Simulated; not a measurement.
**λ, α²F and ρ(T) of TiZnAu in the AlB2 type**

How good a conductor is TiZnAu in the AlB2 type when only phonons scatter, and how much computing does the answer need?

Method: DFT PBEsol, scalar-relativistic, plane waves, PAW; PAW set soft_1.

The structure was built from a prototype and need not be the compound's stable phase.

**1. Set-up**

The structure is hexagonal, space group P-6m2 (No. 187). The conventional cell has a = 3.796 Å, b = 3.796 Å, c = 3.986 Å, α = 90.00°, β = 90.00°, γ = 120.00°. Ti has 6 Au at 2.96 Å and 6 Zn at 2.96 Å nearest. Zn has 3 Au at 2.19 Å and 6 Ti at 2.96 Å nearest. Au has 3 Zn at 2.19 Å and 6 Ti at 2.96 Å nearest. Farther neighbours are not listed.

**2. Rough relaxation**

The start is far from rest, so a relaxation with loose thresholds does the first part.

File input.yaml:

```yaml
crystal:
  lattice:
    - [3.79649, 0.0, 0.0]
    - [-1.89824, 3.28785, 0.0]
    - [0.0, 0.0, 3.98631]
  atoms:
    - { symbol: Ti, position: [0.0, 0.0, 0.0] }
    - { symbol: Zn, position: [0.33333333, 0.66666667, 0.5] }
    - { symbol: Au, position: [0.66666667, 0.33333333, 0.5] }
kpoints:
  mp_grid: { grid: [6, 6, 6] }
hamiltonian:
  xc: pbesol
  pseudopotentials: { kind: paw, paw: { folder: soft_1 }, xc_functional: pbe }
scf:
  occupations: { method: gaussian, width: 0.1 }
output:
  forces: true
  stress: true
  eigenvalues: true
relax:
  adjacent_minimum: "off"
  f_tol: 0.05
  max_steps: 80
  cell: { stress_tol: 0.5 }
```

The run is started by

```sh
dft run input.yaml --threads 4 --pin off --max-ram 12288MiB --backend cpu --events-out ev --progress --plain --runs-dir out
```

Numbers of over 12 decimals in the logs are rounded to 6 here.

Output:

```text
The last accepted step is kept in <dir> (removed where the run ends without a failure and the disk answers)
Engine: dft, aarch64-unknown-linux-gnu
Pseudopotentials: kind: paw
Pseudopotential: Ti, paw, valence charge 12, recommended cutoff 420 eV (normal), soft_1/Ti.paw
Pseudopotential: Zn, paw, valence charge 12, recommended cutoff 420 eV (normal), soft_1/Zn.paw
Pseudopotential: Au, paw, valence charge 19, recommended cutoff 420 eV (normal), soft_1/Au.paw
Functional definition: PBEsol
  exchange = pbesol_x
  correlation = pbesol_c
Crystal: 3 atoms, lattice volume = 49.758 Å³
Basis set: ecut = 420 eV, 985 PW (Γ), exchange–correlation on 54×54×54 points (8 copies of the dense FFT grid, shifted against one another)
Bands: 26, of which v1, the nominal top of the filled ones, is band 22 counted from 1 (21 counted from 0)
Symmetry: 12 space group operations
Space group: P-6m2 (ITA 187), of the structure as read, at distance tolerance 3.7e-5 Å
k-points: 28 of 216 (time reversal used)
Non-local potential: Ti, projectors of the file, l = 0: 3, l = 1: 2, l = 2: 3, l = 3: 1
Non-local potential: Zn, projectors of the file, l = 0: 2, l = 1: 2, l = 2: 3, l = 3: 1
Non-local potential: Au, projectors of the file, l = 0: 3, l = 1: 2, l = 2: 2, l = 3: 1
PAW form: soft (Blöchl's): semilocal exchange-correlation on the pseudo side does not see the compensation charge
PAW frozen core: Ti, regenerated for the run's functional, and the local potential with it (the file was generated under x = pbe(κ = 0.804, μ = 0.219515), c = pbe(β = 0.066725))
PAW frozen core: Zn, regenerated for the run's functional, and the local potential with it (the file was generated under x = pbe(κ = 0.804, μ = 0.219515), c = pbe(β = 0.066725))
PAW frozen core: Au, regenerated for the run's functional, and the local potential with it (the file was generated under x = pbe(κ = 0.804, μ = 0.219515), c = pbe(β = 0.066725))
PAW one-centre angular grid: Ti, 590 points (default); XC on 64 Gauss nodes
PAW one-centre angular grid: Zn, 590 points (default); XC on 64 Gauss nodes
PAW one-centre angular grid: Au, 590 points (default); XC on 64 Gauss nodes
Initial density: superposition of atomic densities (chi_scale 0.1, normalization cell, long waves kept (reshape's long-wave potential 0.00 eV rms))
Initial wavefunctions: pseudopotential atomic-orbital guess
Functional: x = pbesol(κ = 0.804, μ = 0.123457), c = pbesol(β = 0.046)
SCF iter   1: F=—  HF=-18772.668381 eV  |F-HF|=—  |Δ(HF+E_count)|=         —  Δρ=4.08e-1  dr2=1.60e2  ethr=3.10e-3  ⟨swp⟩=5.0  Hψ=3005  notcnv=0
preconditioner: auto → Kerker (q_TF=auto, 2.663 Å⁻¹)  [metal: Δε(μ)=0.045 eV  Ē_g=5.799 eV  σ=0.100 eV  W_gap=0.25  n_scr=20 (ndim 8)  ℏωp=27.4 eV  f_vac=0.000  D(μ)=7.60/eV (n_scr^D=120)]
SCF iter   2: F=—  HF=-18766.749604 eV  |F-HF|=—  |Δ(HF+E_count)|=    5.92e0  Δρ=2.29e-1  dr2=5.16e1  ethr=3.10e-3  ⟨swp⟩=2.6  Hψ=1646  notcnv=0
SCF iter   3: F=—  HF=-18763.379322 eV  |F-HF|=—  |Δ(HF+E_count)|=    3.37e0  Δρ=9.94e-2  dr2=9.88e0  ethr=3.10e-3  ⟨swp⟩=2.8  Hψ=1435  notcnv=0  defer=1
SCF iter   4: F=—  HF=-18762.593705 eV  |F-HF|=—  |Δ(HF+E_count)|=   7.86e-1  Δρ=5.50e-2  dr2=3.30e0  ethr=3.10e-3  ⟨swp⟩=2.0  Hψ=1057  notcnv=0  defer=1
SCF iter   5: F=—  HF=-18762.221975 eV  |F-HF|=—  |Δ(HF+E_count)|=   3.72e-1  Δρ=2.43e-2  dr2=6.27e-1  ethr=3.10e-3  ⟨swp⟩=2.0  Hψ=902  notcnv=0  defer=1
SCF iter   6: F=—  HF=-18762.138694 eV  |F-HF|=—  |Δ(HF+E_count)|=   8.33e-2  Δρ=9.43e-3  dr2=9.52e-2  ethr=1.46e-3  ⟨swp⟩=2.0  Hψ=1050  notcnv=0  defer=2
SCF iter   7: F=—  HF=-18762.124187 eV  |F-HF|=—  |Δ(HF+E_count)|=   1.45e-2  Δρ=1.90e-3  dr2=1.31e-3  ethr=2.21e-4  ⟨swp⟩=2.1  Hψ=975  notcnv=0  defer=2
SCF iter   8: F=—  HF=-18762.124275 eV  |F-HF|=—  |Δ(HF+E_count)|=   8.85e-5  Δρ=1.68e-3  dr2=6.94e-4  ethr=3.04e-6  ⟨swp⟩=2.0  Hψ=1204  notcnv=0  defer=2
SCF iter   9: F=—  HF=-18762.123986 eV  |F-HF|=—  |Δ(HF+E_count)|=   2.90e-4  Δρ=4.48e-4  dr2=7.28e-5  ethr=1.61e-6  ⟨swp⟩=2.0  Hψ=1080  notcnv=0  defer=2
SCF iter  10: F=—  HF=-18762.123991 eV  |F-HF|=—  |Δ(HF+E_count)|=   5.07e-6  Δρ=8.52e-5  dr2=3.19e-6  ethr=1.69e-7  ⟨swp⟩=2.0  Hψ=1089  notcnv=0  defer=2
SCF iter  11: F=—  HF=-18762.123990 eV  |F-HF|=—  |Δ(HF+E_count)|=   6.46e-7  Δρ=4.33e-5  dr2=1.21e-6  ethr=7.42e-9  ⟨swp⟩=2.1  Hψ=1104  notcnv=0  defer=2
SCF iter  12: F=-18762.123990 eV  HF=-18762.123990 eV  |F-HF|=2.71e-8  |Δ(HF+E_count)|=   5.52e-8  Δρ=7.66e-6  dr2=4.18e-8  ethr=2.33e-10  ⟨swp⟩=3.8  Hψ=2798  notcnv=0
SCF 1 converged in 12 iterations: F = -18762.123990 eV  dr2 = 4.18e-8
  greatest PAW one-centre occupation: 1.000 electrons in one spin orbital (limit 2), on the Au atom at site 2 (counted from 0), in its partial waves of l = 0
relax step   1: F+E_penalty+E_count = -18762.12398984 eV  Δ(F+E_penalty+E_count) = +0.000e0 eV  max|allowed force component| = 3.531e-16 eV/Å  Δτ_max = 0.0000 Å  P = +22.229 GPa  Ω = 49.758 Å³  (12 SCF iters, dr2 threshold 1.00e-7 eV, accepted)
Crystal: 3 atoms, lattice volume = 53.085 Å³
Basis set: ecut = 420 eV, 1057 PW (Γ), exchange–correlation on 54×54×54 points (8 copies of the dense FFT grid, shifted against one another)
Initial density: handed on by an earlier stage of this run
Initial wavefunctions: those handed on with the density
iter 1 solved again at ethr=3.49e-4 eV; its pass at ethr=3.10e-3 eV (dr2=1.50e-1 eV) is discarded
SCF iter   1: F=—  HF=-18763.053025 eV  |F-HF|=—  |Δ(HF+E_count)|=         —  Δρ=1.30e-2  dr2=1.51e-1  ethr=3.49e-4  ⟨swp⟩=1.0  Hψ=4174  notcnv=0
preconditioner: auto → Kerker (q_TF=auto, 2.634 Å⁻¹)  [metal: Δε(μ)=0.014 eV  Ē_g=6.755 eV  σ=0.100 eV  W_gap=0.08  n_scr=20 (ndim 8)  ℏωp=26.5 eV  f_vac=0.000  D(μ)=6.55/eV (n_scr^D=82)]
SCF iter   2: F=—  HF=-18763.033497 eV  |F-HF|=—  |Δ(HF+E_count)|=   1.95e-2  Δρ=6.79e-3  dr2=4.08e-2  ethr=3.49e-4  ⟨swp⟩=1.6  Hψ=749  notcnv=0
SCF iter   3: F=—  HF=-18763.026447 eV  |F-HF|=—  |Δ(HF+E_count)|=   7.05e-3  Δρ=1.66e-3  dr2=1.46e-3  ethr=9.50e-5  ⟨swp⟩=2.0  Hψ=952  notcnv=0
SCF iter   4: F=—  HF=-18763.026434 eV  |F-HF|=—  |Δ(HF+E_count)|=   1.32e-5  Δρ=1.68e-3  dr2=8.20e-4  ethr=3.40e-6  ⟨swp⟩=2.1  Hψ=1306  notcnv=0
SCF iter   5: F=—  HF=-18763.026040 eV  |F-HF|=—  |Δ(HF+E_count)|=   3.94e-4  Δρ=2.80e-4  dr2=6.63e-5  ethr=1.91e-6  ⟨swp⟩=2.0  Hψ=1117  notcnv=0
SCF iter   6: F=—  HF=-18763.026009 eV  |F-HF|=—  |Δ(HF+E_count)|=   3.10e-5  Δρ=1.16e-4  dr2=1.02e-5  ethr=1.54e-7  ⟨swp⟩=2.2  Hψ=1111  notcnv=0
SCF iter   7: F=—  HF=-18763.026006 eV  |F-HF|=—  |Δ(HF+E_count)|=   2.47e-6  Δρ=3.62e-5  dr2=8.11e-7  ethr=2.38e-8  ⟨swp⟩=2.2  Hψ=977  notcnv=0
[...]
relax step   7: F+E_penalty+E_count = -18764.62531787 eV  Δ(F+E_penalty+E_count) = -1.783e-1 eV  max|allowed force component| = 1.311e-16 eV/Å  Δτ_max = 0.0000 Å  P = +2.095 GPa  Ω = 46.443 Å³  energy of the carried Pulay correction = +1.327e-3 eV  (7 SCF iters, dr2 threshold 3.00e-7 eV, accepted)
relax step   8: F+E_penalty+E_count = -18764.64172196 eV  Δ(F+E_penalty+E_count) = -1.640e-2 eV  max|allowed force component| = 2.187e-16 eV/Å  Δτ_max = 0.0000 Å  P = +3.957 GPa  Ω = 45.242 Å³  energy of the carried Pulay correction = +1.834e-3 eV  (7 SCF iters, dr2 threshold 3.00e-7 eV, accepted)
relax step   9: F+E_penalty+E_count = -18764.64717477 eV  Δ(F+E_penalty+E_count) = -5.453e-3 eV  max|allowed force component| = 1.369e-16 eV/Å  Δτ_max = 0.0000 Å  P = -3.359 GPa  Ω = 47.436 Å³  energy of the carried Pulay correction = +9.137e-4 eV  (8 SCF iters, dr2 threshold 3.00e-7 eV, accepted)
relax step  10: F+E_penalty+E_count = -18764.66270503 eV  Δ(F+E_penalty+E_count) = -1.553e-2 eV  max|allowed force component| = 1.295e-16 eV/Å  Δτ_max = 0.0000 Å  P = -0.258 GPa  Ω = 46.648 Å³  energy of the carried Pulay correction = +1.240e-3 eV  (6 SCF iters, dr2 threshold 3.00e-7 eV, accepted)
relax step  11: F+E_penalty+E_count = -18764.66306426 eV  Δ(F+E_penalty+E_count) = -3.592e-4 eV  max|allowed force component| = 1.993e-16 eV/Å  Δτ_max = 0.0000 Å  P = -0.019 GPa  Ω = 46.623 Å³  energy of the carried Pulay correction = +1.251e-3 eV  (6 SCF iters, dr2 threshold 3.00e-7 eV, accepted)
relax step  12: F+E_penalty+E_count = -18764.68474644 eV  Δ(F+E_penalty+E_count) = -2.168e-2 eV  max|allowed force component| = 1.708e-16 eV/Å  Δτ_max = 0.0000 Å  P = +0.882 GPa  Ω = 46.623 Å³  stress off target by 1.35e0 GPa  SCF on the basis re-selected at this cell (its energy is not comparable with the rows above)  (6 SCF iters)
relax step  13: F+E_penalty+E_count = -18764.68642292 eV  Δ(F+E_penalty+E_count) = -1.676e-3 eV  max|allowed force component| = 2.005e-16 eV/Å  Δτ_max = 0.0000 Å  P = +0.157 GPa  Ω = 46.796 Å³  energy of the carried Pulay correction = -7.909e-5 eV  (6 SCF iters, dr2 threshold 3.00e-7 eV, accepted)
iter 1 solved again at ethr=2.75e-7 eV; its pass at ethr=3.10e-3 eV (dr2=1.18e-4 eV) is discarded
SCF iter   1: F=—  HF=-18764.686510 eV  |F-HF|=—  |Δ(HF+E_count)|=         —  Δρ=5.55e-5  dr2=5.31e-8  ethr=2.75e-7  ⟨swp⟩=2.9  Hψ=4858  notcnv=0
eigensolver tolerance schedule: the retry pair's looser diagonalisation over-reported the residual by 2227.38 of it (diagonalisation noise at 0.25 of the residual, at the tolerance the schedule requests for it); recorded, not acted on — ethr = c·dr2/N_el stays at c = 1.0e-1
preconditioner: auto → none  [metal: Δε(μ)=0.035 eV  Ē_g=7.155 eV  σ=0.100 eV  W_gap=0.20  n_scr=8 (ndim 8)  ℏωp=28.2 eV  f_vac=0.000  D(μ)=3.14/eV (n_scr^D=32)]
SCF iter   2: F=—  HF=-18764.686517 eV  |F-HF|=—  |Δ(HF+E_count)|=   7.14e-6  Δρ=2.90e-5  dr2=2.94e-8  ethr=1.23e-10  ⟨swp⟩=2.4  Hψ=1356  notcnv=0
SCF iter   3: F=—  HF=-18764.686517 eV  |F-HF|=—  |Δ(HF+E_count)|=   1.02e-7  Δρ=8.57e-6  dr2=1.43e-8  ethr=6.83e-11  ⟨swp⟩=2.0  Hψ=1081  notcnv=0
iter 4 did not close the SCF: its close was put off for the readings that it lacked (scf_convergence_deferred on its scf_iter line)
SCF iter   4: F=-18764.686517 eV  HF=-18764.686517 eV  |F-HF|=8.73e-11  |Δ(HF+E_count)|=   3.15e-9  Δρ=9.27e-7  dr2=4.64e-11  ethr=3.32e-11  ⟨swp⟩=2.0  Hψ=1024  notcnv=0
iter 5 did not close the SCF: its close was put off for the readings that it lacked (scf_convergence_deferred on its scf_iter line)
SCF iter   5: F=-18764.686517 eV  HF=-18764.686517 eV  |F-HF|=3.64e-12  |Δ(HF+E_count)|=  9.46e-11  Δρ=2.59e-7  dr2=3.46e-12  ethr=1.00e-12  ⟨swp⟩=1.1  Hψ=732  notcnv=0
iter 6 did not close the SCF: its close was put off for the readings that it lacked (scf_convergence_deferred on its scf_iter line)
SCF iter   6: F=-18764.686517 eV  HF=-18764.686517 eV  |F-HF|=7.28e-12  |Δ(HF+E_count)|=  1.09e-11  Δρ=3.68e-8  dr2=3.57e-13  ethr=1.00e-12  ⟨swp⟩=1.0  Hψ=728  notcnv=0
iter 7 did not close the SCF: its close was put off for the readings that it lacked (scf_convergence_deferred on its scf_iter line)
SCF iter   7: F=-18764.686517 eV  HF=-18764.686517 eV  |F-HF|=3.64e-12  |Δ(HF+E_count)|=  7.28e-12  Δρ=5.92e-9  dr2=1.06e-14  ethr=1.00e-12  ⟨swp⟩=1.0  Hψ=728  notcnv=0
SCF iter   8: F=-18764.686517 eV  HF=-18764.686517 eV  |F-HF|=3.64e-12  |Δ(HF+E_count)|=  7.28e-12  Δρ=1.95e-9  dr2=4.07e-16  ethr=1.00e-12  ⟨swp⟩=1.0  Hψ=1568  notcnv=0
SCF 14 converged in 8 iterations: F = -18764.686517 eV  dr2 = 4.07e-16
relax step  14: F+E_penalty+E_count = -18764.68651696 eV  Δ(F+E_penalty+E_count) = -9.404e-5 eV  max|allowed force component| = 1.912e-16 eV/Å  Δτ_max = 0.0000 Å  P = +0.156 GPa  Ω = 46.796 Å³  stress off target by 2.26e-1 GPa  SCF on the basis re-selected at this cell (its energy is not comparable with the rows above)  (8 SCF iters)
basis re-selected at this cell: Δ(F+E_penalty+E_count) = -9.404e-5 eV, ΔP = -0.001 GPa vs the last step (what re-selecting the basis moved, of the pressure what is left beyond the Pulay correction that the steps carried, after the strain that the cell walked since its last selection, with what the two solves' SCF thresholds leave and, on support functions, any second-order correction that the steps lacked; it is no m [...]
SCF converged after 8 iterations
Free energy (F): -18764.686517 eV
Harris-Foulkes:  -18764.686517 eV  (|F-HF|=3.64e-12)
Internal energy: -18764.670806 eV  (E = F + TS)
E sigma→0 (E₀):  -18764.678661 eV
Entropy (-TS):   -0.015711 eV (-5.237 meV/atom)
Fermi energy:    16.208189 eV
--- Per-component energies (eV) ---
  E_band       = -322.840146
  E_kinetic    = 1006.373006
  E_local      = -4407.381191  (includes V_loc(G=0)·N_el)
  E_nonlocal   = 976.948948
  E_hartree    = 1772.341212
  E_xc         = -409.553186
  E_vxc        = -460.638112  (∫ρ·V_xc dr)
  E_paw        = -12462.291094  (= ΣΔE_a)
  E_vpaw       = -982.826521  (= ΣTr[D̂ρ^β])
  E_aug_tail   = 0.001300  (compensation charges beyond the density's cutoff)
  E_ewald      = -5242.356069
  E_core_change = 1.246267  (= ΣΔE_core)
  E_smearing   = -0.015711  (= −TS)
  E_closure    = -0.000000  (closes the sum)
  Σ components = -18764.686517   (vs F -18764.686517, Δ=0.00e0)
--- Forces (eV/Å), atoms counted from 1 ---
  atom   1  Ti     0.00000000     0.00000000     0.00000000
  atom   2  Zn    -0.00000000    -0.00000000     0.00000000
  atom   3  Au     0.00000000     0.00000000    -0.00000000
  max |Σ_I F_I| component: 2.04e-16 eV/Å
--- Stress (GPa, compression-positive) ---
        0.226462      -0.000000       0.000000
       -0.000000       0.226462       0.000000
        0.000000       0.000000       0.015485
  P = ⅓ Tr σ = 0.1561 GPa (1.561 kbar)
--- Band table (eV; the first three rows and the last of 28) ---
  k-point 0: bands = [... 18 lower, 12.3519, 14.8778, 14.8778, 15.3528, 18.3390, 18.3390, 19.1179, 21.0212]
  k-point 1: bands = [... 18 lower, 11.7009, 15.6210, 15.6210, 15.9437, 17.7286, 17.7286, 19.3453, 21.9105]
  k-point 2: bands = [... 18 lower, 11.8555, 16.3989, 16.6883, 16.6883, 17.1398, 17.1398, 19.6525, 20.6335]
  k-point 27: bands = [... 18 lower, 13.3363, 15.2877, 15.3414, 15.6505, 16.4298, 18.5247, 18.6336, 19.2344]
--- Relaxed structure (12 steps of the walk, 12 accepted, 2 SCFs on fresh bases) ---
  F+E_penalty+E_count = -18764.68651696 eV   max|allowed force component| = 1.912e-16 eV/Å   (the final SCF, on the basis selected at the relaxed cell)
  cell:  # Å, volume = 46.7963 Å³
    - [4.388408, -3.3368338782230566e-6, 0]
    - [-2.194201, 3.800475, -8.53009253129299e-18]
    - [0, -1.034218201675251e-17, 2.805867]
  atoms:
    - { symbol: Ti, position: [0, 0, 0] }
    - { symbol: Zn, position: [0.333333, 0.666667, 0.5] }
    - { symbol: Au, position: [0.666667, 0.333333, 0.5] }
```

Elapsed: 17 s, on 4 threads of Arm Neoverse V2, shared host; peak memory 0.41 GiB.

Relaxation path:

| step | energy less that of the first step (eV) | largest force component (eV/Å) | pressure (GPa) | volume (Å³) |
| --- | --- | --- | --- | --- |
| 1 | 0.0000 | 0.0000 | 22.23 | 49.76 |
| 2 | -0.9020 | 0.0000 | 4.74 | 53.09 |
| 3 | -1.3575 | 0.0000 | 0.74 | 52.68 |
| 4 | -1.7412 | 0.0000 | -0.75 | 51.48 |
| 5 | -2.0665 | 0.0000 | -0.70 | 49.88 |
| 6 | -2.3230 | 0.0000 | 0.40 | 48.11 |
| 7 | -2.5013 | 0.0000 | 2.09 | 46.44 |
| 8 | -2.5177 | 0.0000 | 3.96 | 45.24 |
| 9 | -2.5232 | 0.0000 | -3.36 | 47.44 |
| 10 | -2.5387 | 0.0000 | -0.26 | 46.65 |
| 11 | -2.5391 | 0.0000 | -0.02 | 46.62 |
| 12* | -2.5608 | 0.0000 | 0.88 | 46.62 |
| 13 | -2.5624 | 0.0000 | 0.16 | 46.80 |
| 14* | -2.5625 | 0.0000 | 0.16 | 46.80 |

Relaxation steps marked * repeat the geometry before them on a plane-wave basis chosen anew for their cell, so energy and pressure can jump there.

The run keeps the 12 symmetry operations that it works with, so distortions that break them were not tested.

```
     cell as run  before  after   change
           a (Å)   3.796  4.388  +15.6 %
           b (Å)   3.796  4.388  +15.6 %
           c (Å)   3.986  2.806  -29.6 %
volume (Å³/atom)   16.59  15.60   -6.0 %
```

The relaxed structure:

```xyz
3
Lattice="4.3884 0.0000 0.0000 -2.1942 3.8005 0.0000 0.0000 0.0000 2.8059" Properties=species:S:1:pos:R:3 pbc="T T T"
Ti    0.0000    0.0000    0.0000
Zn    0.0000    2.5336    1.4029
Au    2.1942    1.2668    1.4029
```

This step gave:

```yaml
pressure: 0.1561 GPa
volume_per_atom: 15.60 Å³/atom
metallic_on_mesh: yes
gap_on_the_k_mesh: 0 eV
```

The largest force is now zero by symmetry and the largest stress component 0.23 GPa.

**3. Relaxing cell and atoms**

The structure is brought to rest under this functional.

input.yaml, the sections that differ from step 2:

```yaml
crystal:
  lattice:
    - [4.3884082347, -3.3368e-06, 0.0]
    - [-2.1942012276, 3.8004746819, 0.0]
    - [0.0, 0.0, 2.8058672356]
  atoms:
    - { symbol: Ti, position: [0.0, 0.0, 0.0] }
    - { symbol: Zn, position: [0.3333333333, 0.6666666667, 0.5] }
    - { symbol: Au, position: [0.6666666667, 0.3333333333, 0.5] }
kpoints:
  mp_grid: { grid: [9, 9, 10] }
relax:
  adjacent_minimum: "off"
  f_tol: 0.005
  max_steps: 80
  cell: { stress_tol: 0.05 }
# hamiltonian, scf, output: as in step 2
```

Output:

```text
[the first part of the log is left out]
  E_paw        = -12462.298813  (= ΣΔE_a)
  E_vpaw       = -982.875310  (= ΣTr[D̂ρ^β])
  E_aug_tail   = 0.001299  (compensation charges beyond the density's cutoff)
  E_ewald      = -5251.934788
  E_core_change = 1.246267  (= ΣΔE_core)
  E_smearing   = -0.010445  (= −TS)
  E_closure    = 0.000000  (closes the sum)
  Σ components = -18764.711867   (vs F -18764.711867, Δ=0.00e0)
[...]
--- Stress (GPa, compression-positive) ---
        0.011320       0.000000       0.000000
        0.000000       0.011320       0.000000
        0.000000       0.000000      -0.012003
  P = ⅓ Tr σ = 0.0035 GPa (0.035 kbar)
--- Band table (eV; the first three rows and the last of 72) ---
[...]
--- Relaxed structure (4 steps of the walk, 4 accepted, 1 SCFs on fresh bases) ---
[...]
cell:  # Å, volume = 46.5540 Å³
    - [4.390996, -3.3387656831229988e-6, 0.0]
    - [-2.195495, 3.802716, 0.0]
    - [0.0, 0.0, 2.788048]
  atoms:
    - { symbol: Ti, position: [0, 0, 0.0] }
    - { symbol: Zn, position: [0.333333, 0.666667, 0.500000] }
    - { symbol: Au, position: [0.666667, 0.333333, 0.500000] }
```

Run time: 12 s. Hardware: 4 threads; peak memory 0.48 GiB; 47 s of CPU time.

Step by step:

| step | energy less that of the first step (eV) | largest force component (eV/Å) | pressure (GPa) | volume (Å³) |
| --- | --- | --- | --- | --- |
| 1 | 0.0000 | 0.0000 | -0.59 | 46.80 |
| 2 | -0.0010 | 0.0000 | 0.46 | 46.41 |
| 3 | -0.0012 | 0.0000 | 0.05 | 46.54 |
| 4 | -0.0012 | 0.0000 | 0.00 | 46.55 |
| 5 | -0.0011 | 0.0000 | 0.00 | 46.55 |

The log counts 1 steps on a newly chosen plane-wave basis, not all of them marked here; energy and pressure can jump at such steps.

```
conventional cell, symmetrised  before  after  change
                         a (Å)   4.388  4.391  +0.1 %
                         b (Å)   4.388  4.391  +0.1 %
                         c (Å)   2.806  2.788  -0.6 %
              volume (Å³/atom)   15.60  15.52  -0.5 %
```

The relaxed structure:

```xyz
3
Lattice="4.3910 0.0000 0.0000 -2.1955 3.8027 0.0000 0.0000 0.0000 2.7880" Properties=species:S:1:pos:R:3 pbc="T T T"
Ti    0.0000    0.0000    0.0000
Zn    0.0000    2.5351    1.3940
Au    2.1955    1.2676    1.3940
```

Numbers from this step:

```yaml
pressure: 0.003546 GPa
volume_per_atom: 15.52 Å³/atom
```

The largest force is now zero by symmetry and the largest stress component 0.012 GPa.

(Part 1 of 4 ends here.)

[Logs are printed without paths, hosts, clocks, repeated set-up lines and the standing remarks that a program may print on its own settings, such as how far it seeks lower states.]

[Hosts, paths, dates, database ids (printed as entryN), source tags and the programs' standing remarks are cut or masked in the printed files.]
